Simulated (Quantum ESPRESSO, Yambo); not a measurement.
Planning a run of Yambo 5.3.0 on BP (honeycomb monolayer). The input:

```
optics
bss
bse
em1s
dipoles
rim_cut
rim_w
RandQpts= 3000000
RandGvec= 100 RL
CUTGeo= "slab z"
RandGvecW= 9 RL
Chimod= "HARTREE"
BSKmod= "SEX"
BSEmod= "resonant"
BSSmod= "d"
BSENGexx= 20 Ry
BSENGBlk= 4 Ry
% BSEQptR
 1 | 1 |
%
% BSEBands
 3 | 5 |
%
% BEnRange
 0 | 4 | eV
%
% BDmRange
 0.05 | 0.05 | eV
%
BEnSteps= 81
% BLongDir
 1 | 0 | 0 |
%
% BndsRnXs
 1 | 18 |
%
NGsBlkXs= 4 Ry
% LongDrXs
 1 | 1 | 0 |
%
% KfnQP_E
 0.946 | 1.0 | 1.0 |
%
WRbsWF
FFTGvecs= 31 Ry
```

```sh
OMP_NUM_THREADS=2 mpirun -n 4 yambo -F bse4.in -J bse4 -C bse4 > bse4.log
```

The stored states that it reads are on a 9×9×1 mesh. The cell holds 2 atoms: 1 B and 1 P. Its edges and angles: a = 3.213 Å, b = 3.213 Å, c = 14.000 Å, α = 90.0°, β = 90.0°, γ = 120.0°. Vacuum lies along c.

Question: Estimate wall time and host memory on 4 MPI ranks of Arm Neoverse V1, shared host.

It took 38 s; on shared hardware allow 19 s to 76 s. Peak host memory was 2.2 GiB.

The matrix is small, so building the kernel's matrix elements and any screening outweighs its diagonalisation.

[Paths, hosts, dates, memory and timing lines, banners, echoed tables and standing remarks are left out of the program output.]

[Logs are printed without paths, hosts, clocks, repeated set-up lines and the standing remarks that a program may print on its own settings, such as how far it seeks lower states.]

[Runs of the session that timed out or met a known fault of the program may be left out.]

[Hosts, paths, dates, database ids (printed as entryN), source tags and the programs' standing remarks are cut or masked in the printed files.]

[This study's Quantum ESPRESSO runs used version 7.5.]
